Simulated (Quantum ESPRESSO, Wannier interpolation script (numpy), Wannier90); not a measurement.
# W: intrinsic spin Hall effect, part 2 of 2

Aim: the intrinsic spin Hall conductivity of W and its change with filling.

Quantum ESPRESSO and Wannier90; PBE, plane waves, spinors with spin–orbit coupling; Wannier interpolation.

So far. Step 2 (Self-consistent run): The run, held to time reversal, converged; its Fermi energy lies at 21.96 eV on this program's zero.

### 7. Check of the interpolation

Level of this step: PBE plane-wave DFT on spinors with spin-orbit coupling, PseudoDojo norm-conserving fully relativistic potentials; Wannier interpolation (Wannier90).

Before any sum the model is held against the path.

w.win

```
(the same file with)
geninterp = true
```

The run is started by

```
$ OMP_NUM_THREADS=1 postw90.x w > geninterp.out
```

The program printed:

```text
[excerpt: banners, tables of k-points and intermediate centres left out]
                                    SYSTEM
                                    ------
                              Lattice Vectors (Ang)
                    a_1     5.057157   0.000000   0.000000
                    a_2     0.000000   5.057157   0.000000
                    a_3     0.000000   0.000000   5.057157
                   Unit Cell Volume:     129.33600  (Ang^3)
                        Reciprocal-Space Vectors (Ang^-1)
                    b_1     1.242434   0.000000   0.000000
                    b_2     0.000000   1.242434   0.000000
                    b_3     0.000000   0.000000   1.242434
 *----------------------------------------------------------------------------*
 |   Site       Fractional Coordinate          Cartesian Coordinate (Ang)     |
 +----------------------------------------------------------------------------+
 | w    1   0.00000   0.00000   0.00000   |    0.00000   0.00000   0.00000    |
 | w    2   0.50000   0.50000   0.50000   |    2.52858   2.52858   2.52858    |
 | w    3   0.25000   0.00000   0.50000   |    1.26429   0.00000   2.52858    |
 | w    4   0.75000   0.00000   0.50000   |    3.79287   0.00000   2.52858    |
 | w    5   0.50000   0.25000   0.00000   |    2.52858   1.26429   0.00000    |
 | w    6   0.50000   0.75000   0.00000   |    2.52858   3.79287   0.00000    |
 | w    7   0.00000   0.50000   0.25000   |    0.00000   2.52858   1.26429    |
 | w    8   0.00000   0.50000   0.75000   |    0.00000   2.52858   3.79287    |
 *----------------------------------------------------------------------------*
 *-------------------------------- POSTW90 -----------------------------------*
 |  Number of Wannier Functions               :               144             |
[... cut ...]
 |  Global interpolation k-points defined     :                 F             |
 *----------------------------------------------------------------------------*
 *----------------------------------------------------------------------------*
 *------------------------Generic Band Interpolation--------------------------*
 |  Compute Properties at given k-points      :                 T             |
 |  Calculate band gradients                  :                 F             |
 |  Write data into a single file             :                 T             |
 *----------------------------------------------------------------------------*
 *---------------------------------- K-MESH ----------------------------------*
 +----------------------------------------------------------------------------+
 |                    Distance to Nearest-Neighbour Shells                    |
 |                    ------------------------------------                    |
 |          Shell             Distance (Ang^-1)          Multiplicity         |
 |          -----             -----------------          ------------         |
 +----------------------------------------------------------------------------+
 | The b-vectors are chosen automatically                                     |
 | The following shells are used:                       1                     |
 +----------------------------------------------------------------------------+
 |                        Shell   # Nearest-Neighbours                        |
 |                        -----   --------------------                        |
 |                          1               6                                 |
 +----------------------------------------------------------------------------+
 | Completeness relation is fully satisfied [Eq. (B1), PRB 56, 12847 (1997)]  |
 +----------------------------------------------------------------------------+
 |                  b_k Vectors (Ang^-1) and Weights (Ang^2)                  |
 |                  ----------------------------------------                  |
 |            No.         b_k(x)      b_k(y)      b_k(z)        w_b           |
 |            ---        --------------------------------     --------        |
 +----------------------------------------------------------------------------+
 |                           b_k Directions (Ang^-1)                          |
 |                           -----------------------                          |
 |            No.           x           y           z                         |
 |            ---        --------------------------------                     |
 +----------------------------------------------------------------------------+
 Reading restart information from file w.chk :
 written on   at 01:24:05 ... done
 *---------------------------------------------------------------------------*
 |                      Generic Band Interpolation routines                  |
 *---------------------------------------------------------------------------*
 |                                All done.                                  |
 *---------------------------------------------------------------------------*
 *===========================================================================*
 *===========================================================================*
 All done: postw90 exiting
[key lines of the parts left out:]
|  Fermi energy (eV)                         :             0.000             |
```

Wannier model against the run's bands. The electronic bands at the labelled points (eV, zero at the Fermi level; # counts the bands kept):

| point | #47 | #48 | #49 | #50 | #51 | #52 | #53 | #54 |
| --- | --- | --- | --- | --- | --- | --- | --- | --- |
| Γ | -0.76 | -0.76 | -0.29 | -0.29 | 1.41 | 1.41 | 1.41 | 1.41 |
| halfway | -0.74 | -0.74 | -0.12 | -0.12 | 0.23 | 0.23 | 1.05 | 1.05 |
| X | -1.13 | -1.13 | 0.39 | 0.39 | 0.39 | 0.39 | 0.79 | 0.79 |
| halfway | -0.42 | -0.42 | 0.10 | 0.10 | 0.34 | 0.34 | 0.49 | 0.49 |
| M | 0.11 | 0.11 | 0.12 | 0.12 | 0.26 | 0.26 | 0.52 | 0.52 |
| halfway | -0.79 | -0.79 | 0.33 | 0.33 | 0.64 | 0.64 | 0.82 | 0.82 |
| Γ | -0.76 | -0.76 | -0.29 | -0.29 | 1.41 | 1.41 | 1.41 | 1.41 |
| halfway | -0.79 | -0.79 | 0.53 | 0.53 | 0.88 | 0.88 | 0.93 | 0.93 |
| R | -1.54 | -1.54 | 1.13 | 1.13 | 1.13 | 1.13 | 1.13 | 1.13 |
| halfway | -0.49 | -0.49 | 0.21 | 0.21 | 0.71 | 0.71 | 1.15 | 1.15 |
| X | -1.13 | -1.13 | 0.39 | 0.39 | 0.39 | 0.39 | 0.79 | 0.79 |

The same for DFT:

| point | #47 | #48 | #49 | #50 | #51 | #52 | #53 | #54 |
| --- | --- | --- | --- | --- | --- | --- | --- | --- |
| Γ | -0.76 | -0.76 | -0.29 | -0.29 | 1.41 | 1.41 | 1.41 | 1.41 |
| X | -1.11 | -1.11 | 0.37 | 0.37 | 0.37 | 0.37 | 0.76 | 0.76 |
| M | 0.10 | 0.10 | 0.10 | 0.10 | 0.23 | 0.23 | 0.49 | 0.49 |
| Γ | -0.76 | -0.76 | -0.29 | -0.29 | 1.41 | 1.41 | 1.41 | 1.41 |
| R | -1.55 | -1.55 | 1.10 | 1.10 | 1.10 | 1.10 | 1.10 | 1.10 |
| X | -1.11 | -1.11 | 0.37 | 0.37 | 0.37 | 0.37 | 0.76 | 0.76 |

Numbers from this step:

| Item | Value |
| --- | --- |
| miss along the path near the Fermi energy, r.m.s. | 0.0143 eV |
| miss along the path near the Fermi energy, largest | 0.0589 eV |

### 8. Interpolation on dense meshes

Now the model is summed over the zone. Several meshes show the convergence; the finer ones use the symmetry of the state to skip equivalent points.

A script takes Wannier90's subspace and gauge as they are, with no iterations of its own, and reads the exact spin matrices. Pairs of states closer than 0.02 eV are damped in the spin and orbital sums (the key broadening serves the optics alone). Meshes are rounded to multiples of the Wannier mesh, and the results are averaged over the point group, which imposes its zeros and equalities. The key l_leaves_out drops the listed p shells from the orbital operator. 

berry.in

```
seed = w
model = wannier90
reduce_mesh = true
fermi_energy = 21.95866
temperature = 300
threads = 8
electrons = 48
meshes = 12 12 12  27 27 27  42 42 42
outer_window = 12.35 64.02
frozen_window = 12.35 23.96
l_leaves_out = 2 5 8 11 14 17 20 23  # p shells of the metals
broadening = 0.2
```

The run is started by

```
$ python berry.py berry.in
```

The program printed:

```text
Wannier interpolation of Berry-phase quantities

 bands 290, functions 144, k-points 27 (3 3 3), neighbours 6
 states in the outer window: 284 to 286; frozen: 58 to 66
 subspace: Omega_I = 135.0924 A^2 [...]; least singular value of the projections 3.65e-02; [...]; share on the trial orbitals 0.9693
 total spread 233.5288 A^2
   n      centre (A)                     spread (A^2)
   1    0.0000    0.0000    0.0000     2.2276
   2    0.0000    0.0000    0.0000     2.2276
   3    0.0000    0.0000    0.0000     2.4592
   4    0.0000    0.0000    0.0000     2.4592
   5    0.0000    0.0000    0.0000     2.4592
   6    0.0000    0.0000    0.0000     2.4592
[...]
sums are averaged over 96 operations of the point group (48 with time reversal)
 Fermi level of the model for 48 electrons at 300 K: 21.8569 eV (-102 meV from the typed one)
 model ready after 40 s

 anomalous Hall conductivity at the Fermi level (S/cm)
   mesh            T = 0: yz          zx          xy    |  T: yz          zx          xy       seconds   points summed
   12   12   12          0.0         0.0         0.0  |         0.0         0.0         0.0      58.1      1728
   27   27   27          0.0         0.0         0.0  |         0.0         0.0         0.0      36.4       945
   42   42   42          0.0         0.0         0.0  |         0.0         0.0         0.0     121.2      3240
 mesh 12 12 12: spin Hall z:xy x:yz y:zx   -1899.0   -1899.0   -1899.0; orbital    5343.3    5343.3    5343.3; Nernst   0.000   0.000   0.000
 mesh 27 27 27: spin Hall z:xy x:yz y:zx   -1932.3   -1932.3   -1932.3; orbital    5331.9    5331.9    5331.9; Nernst   0.000   0.000   0.000
 mesh 42 42 42: spin Hall z:xy x:yz y:zx   -1898.7   -1898.7   -1898.7; orbital    5335.6    5335.6    5335.6; Nernst   0.000   0.000   0.000
 largest part removed by the averaging on the shifted mesh 12 12 12 (noise of model and mesh): ahc 4, shc 154, ohc 41

 at the Fermi level, T = 300 K: states below 47.997, density of states 2.646 /eV a cell
[...]
plasma energies xx yy zz (eV):    3.155    3.155    3.155
[...]
spin Hall conductivity ((hbar/e) S/cm); rows current, columns field
   x         0.0        0.0        0.0
             0.0        0.0    -1898.7
             0.0     1898.7        0.0
   y         0.0        0.0     1898.7
             0.0        0.0        0.0
         -1898.7        0.0        0.0
   z         0.0    -1898.7        0.0
          1898.7        0.0        0.0
             0.0        0.0        0.0
 orbital (atom-centred) Hall conductivity ((hbar/e) S/cm); rows current, columns field
   x         0.0        0.0        0.0
             0.0        0.0     5335.6
             0.0    -5335.6        0.0
   y         0.0        0.0    -5335.6
             0.0        0.0        0.0
          5335.6        0.0        0.0
   z         0.0     5335.6        0.0
         -5335.6        0.0        0.0
             0.0        0.0        0.0
[...]
done after 256 s
```

It took 4.3 min on 8 threads; peak memory 2.6 GiB; 32 min of CPU time.

Counting electrons on the dense mesh moves the Fermi energy by -102 meV from the typed one; the mesh and smearing of the self-consistent run and the miss of the model all enter. All sums of the script use the moved value.

The model follows the run's bands within 1.5 eV of the Fermi energy to 14 meV r.m.s. and 59 meV at worst, inside the 50 and 400 meV that were set as limits.

On the meshes from coarse to fine the spin Hall component z:xy at 300 K reads -1899, -1932 and -1899 (hbar/e) S/cm. The last step changes it by about 2 %, so at the Fermi energy the sum has settled for this model.

T = 300 K, mesh [42, 42, 42]. The spin Hall conductivity, z:xy = x:yz = y:zx by shift of the Fermi energy, zero at the neutral filling:

| shift of the Fermi energy (eV) | spin Hall conductivity, z:xy = x:yz = y:zx ((hbar/e) S/cm) |
| --- | --- |
| -1.50 | -925 |
| -1.35 | -668 |
| -1.20 | -1121 |
| -1.05 | -1214 |
| -0.95 | -1406 |
| -0.80 | -1459 |
| -0.65 | -2127 |
| -0.50 | -2310 |
| -0.35 | -2202 |
| -0.20 | -2104 |
| -0.05 | -1972 |
| 0.00 | -1899 |
| 0.05 | -1763 |
| 0.20 | -1246 |
| 0.35 | -604 |
| 0.50 | -66.4 |
| 0.65 | -22.9 |
| 0.80 | 281 |
| 0.95 | 33.8 |
| 1.05 | -13.1 |
| 1.20 | -250 |
| 1.35 | -70.5 |
| 1.50 | -235 |

Lorentzian half width 0.2 eV; sound only where both levels lie in the frozen window. Interband conductivity, Re xx = Re yy = Re zz against photon energy:

| photon energy (eV) | interband conductivity, Re xx = Re yy = Re zz (S/cm) |
| --- | --- |
| 0.000 | 4265 |
| 0.200 | 4973 |
| 0.400 | 6110 |
| 0.600 | 6754 |
| 0.800 | 7432 |
| 1.000 | 8022 |
| 1.200 | 8459 |
| 1.400 | 8732 |
| 1.600 | 8761 |
| 1.800 | 8785 |
| 2.000 | 8789 |
| 2.200 | 8596 |
| 2.400 | 8563 |
| 2.600 | 8768 |
| 2.800 | 8835 |
| 3.000 | 9026 |
| 3.200 | 9280 |
| 3.400 | 9219 |
| 3.600 | 8991 |
| 3.800 | 8597 |
| 4.000 | 8542 |
| 4.200 | 8500 |
| 4.400 | 8433 |
| 4.600 | 8681 |
| 4.800 | 9140 |
| 5.000 | 9715 |
| 5.200 | 10308 |
| 5.400 | 10795 |
| 5.600 | 11107 |
| 5.800 | 11083 |
| 6.000 | 10733 |

### 9. Spin Hall conductivity by postw90

postw90 gives one component by its own formula, as a check of size and sign.

w.win

```
(the same file with)
berry = true
berry_task = shc
shc_method = qiao
berry_kmesh = 9 9 9
shc_alpha = 1
shc_beta = 2
shc_gamma = 3
kubo_adpt_smr = false
kubo_smr_fixed_en_width = 0.1
fermi_energy_min = 20.9587
fermi_energy_max = 22.9587
fermi_energy_step = 0.1
```

The run is started by

```
$ OMP_NUM_THREADS=1 mpirun -n 8 postw90.x w > shc.out
```

The program printed:

```text
[excerpt: banners, tables of k-points and intermediate centres left out]
                                    SYSTEM
                                    ------
                              Lattice Vectors (Ang)
                    a_1     5.057157   0.000000   0.000000
                    a_2     0.000000   5.057157   0.000000
                    a_3     0.000000   0.000000   5.057157
                   Unit Cell Volume:     129.33600  (Ang^3)
                        Reciprocal-Space Vectors (Ang^-1)
                    b_1     1.242434   0.000000   0.000000
                    b_2     0.000000   1.242434   0.000000
                    b_3     0.000000   0.000000   1.242434
 *----------------------------------------------------------------------------*
 |   Site       Fractional Coordinate          Cartesian Coordinate (Ang)     |
 +----------------------------------------------------------------------------+
 | w    1   0.00000   0.00000   0.00000   |    0.00000   0.00000   0.00000    |
 | w    2   0.50000   0.50000   0.50000   |    2.52858   2.52858   2.52858    |
 | w    3   0.25000   0.00000   0.50000   |    1.26429   0.00000   2.52858    |
 | w    4   0.75000   0.00000   0.50000   |    3.79287   0.00000   2.52858    |
 | w    5   0.50000   0.25000   0.00000   |    2.52858   1.26429   0.00000    |
 | w    6   0.50000   0.75000   0.00000   |    2.52858   3.79287   0.00000    |
 | w    7   0.00000   0.50000   0.25000   |    0.00000   2.52858   1.26429    |
 | w    8   0.00000   0.50000   0.75000   |    0.00000   2.52858   3.79287    |
 *----------------------------------------------------------------------------*
 *-------------------------------- POSTW90 -----------------------------------*
 |  Number of Wannier Functions               :               144             |
[... cut ...]
 +----------------------------------------------------------------------------+
 | Completeness relation is fully satisfied [Eq. (B1), PRB 56, 12847 (1997)]  |
 +----------------------------------------------------------------------------+
 |                  b_k Vectors (Ang^-1) and Weights (Ang^2)                  |
 |                  ----------------------------------------                  |
 |            No.         b_k(x)      b_k(y)      b_k(z)        w_b           |
 |            ---        --------------------------------     --------        |
 +----------------------------------------------------------------------------+
 |                           b_k Directions (Ang^-1)                          |
 |                           -----------------------                          |
 |            No.           x           y           z                         |
 |            ---        --------------------------------                     |
 +----------------------------------------------------------------------------+
 Reading restart information from file w.chk :
 written on   at 01:24:05 ... done
 Reading overlaps from w.mmn in get_AA_R
 Reading spin matrices from w.spn in get_SS_R : Created
 Reading spin matrices from w.spn in get_SHC_R : Created
 Reading overlaps from w.mmn in get_SHC_R
 Properties calculated in module  b e r r y
   * Spin Hall Conductivity
     Qiao's SHC (Phys.Rev.B 98.214402)
     Fermi energy scan
 Calculation started
   k-points       wall      diff
 Interpolation grid: 9 9 9
 Using fixed smearing
       fixed smearing width    0.100 eV
 Output data files related to Spin Hall conductivity:
   * w-shc-fermiscan.dat
 All done: postw90 exiting
[key lines of the parts left out:]
|  Fermi energy     :      21 steps from   20.959 to   22.959 eV             |
```

T = 0 K, mesh [9, 9, 9]. Table of spin Hall conductivity, z:xy by shift of the Fermi energy, zero at the Fermi energy typed for the model:

| shift of the Fermi energy (eV) | spin Hall conductivity, z:xy ((hbar/e) S/cm) |
| --- | --- |
| -1.000 | -1099 |
| -0.900 | -1406 |
| -0.800 | -1716 |
| -0.700 | -1839 |
| -0.600 | -2093 |
| -0.500 | -1934 |
| -0.400 | -1827 |
| -0.300 | -1918 |
| -0.200 | -1833 |
| -0.100 | -1964 |
| 0.000 | -1495 |
| 0.100 | -1505 |
| 0.200 | -852 |
| 0.300 | -454 |
| 0.400 | -373 |
| 0.500 | -447 |
| 0.600 | -523 |
| 0.700 | 212 |
| 0.800 | -17 |
| 0.900 | -14.9 |
| 1.000 | 356 |

The scan is centred on the Fermi energy typed for the model. At zero temperature and on this coarse mesh it is a rough check: at zero shift it gives -1495, and the dense sum at 300 K gave -1899 for this component, at a Fermi energy moved by -102 meV. The two also damp close pairs of states differently (0.1 and 0.02 eV), which matters where spin–orbit splittings are that small.

### 10. Size in conductance quanta

The volume an atom is 16.17 Å³, and its cube root, d = 2.53 Å, serves as a length scale. One conductance quantum over that length gives (e²/h)/d = 3.874×10⁻⁵ S / 2.53×10⁻⁸ cm = 1531 S/cm. The computed -1899 (ħ/e) × S/cm is -1.24 of that. For a sample with a resistivity of 50 μΩ cm (σ = 2×10⁴ S/cm, a value assumed for the example) the spin Hall angle, θ = (2e/ħ) σ_s/σ, would be 2 × -1899/20000 = -19 %; authors who leave out the factor 2 quote half of that.

### 11. Outcome

| Property | Result |
| --- | --- |
| spin Hall conductivity z:xy (spin:current,field) at 300 K | -1899 (hbar/e) S/cm |
| Wannier functions | 144, miss along the path 14 meV r.m.s. near the Fermi energy |

The spin Hall conductivity z:xy is -1899 (hbar/e) S/cm, of the size found in the strongest spin Hall conductors. Within ±1.0 eV this spin Hall component is largest in size, about -2318, with the Fermi energy shifted by -0.55 eV, and it changes sign in that range; away from zero shift the mesh wasn't checked. Along the transition series the intrinsic spin Hall conductivity tends to be negative up to about seven s and d electrons an atom and positive beyond, following the sign of L·S. This crystal has 6, and its sign follows the trend. Only the intrinsic part is computed; wherever there are carriers, scattering adds side-jump and skew parts of either sign. This is not the structure that the element takes at ambient conditions. The atoms were not relaxed.

[Logs and program files are shortened in this print: banners, set-up blocks, solver, clock and traceback lines can be left out without a mark of their own.]

[Logs are printed without paths, hosts, clocks, repeated set-up lines and the standing remarks that a program may print on its own settings, such as how far it seeks lower states.]

[Hosts, paths, dates, database ids (printed as entryN), source tags and the programs' standing remarks are cut or masked in the printed files.]

[Where a cell is said to come from a database of computed structures, the database is the Materials Project.]

[Lattice constants of own cells that a recipe calls measured were typed without a cited source.]

[This study's Quantum ESPRESSO runs used version 7.5.]
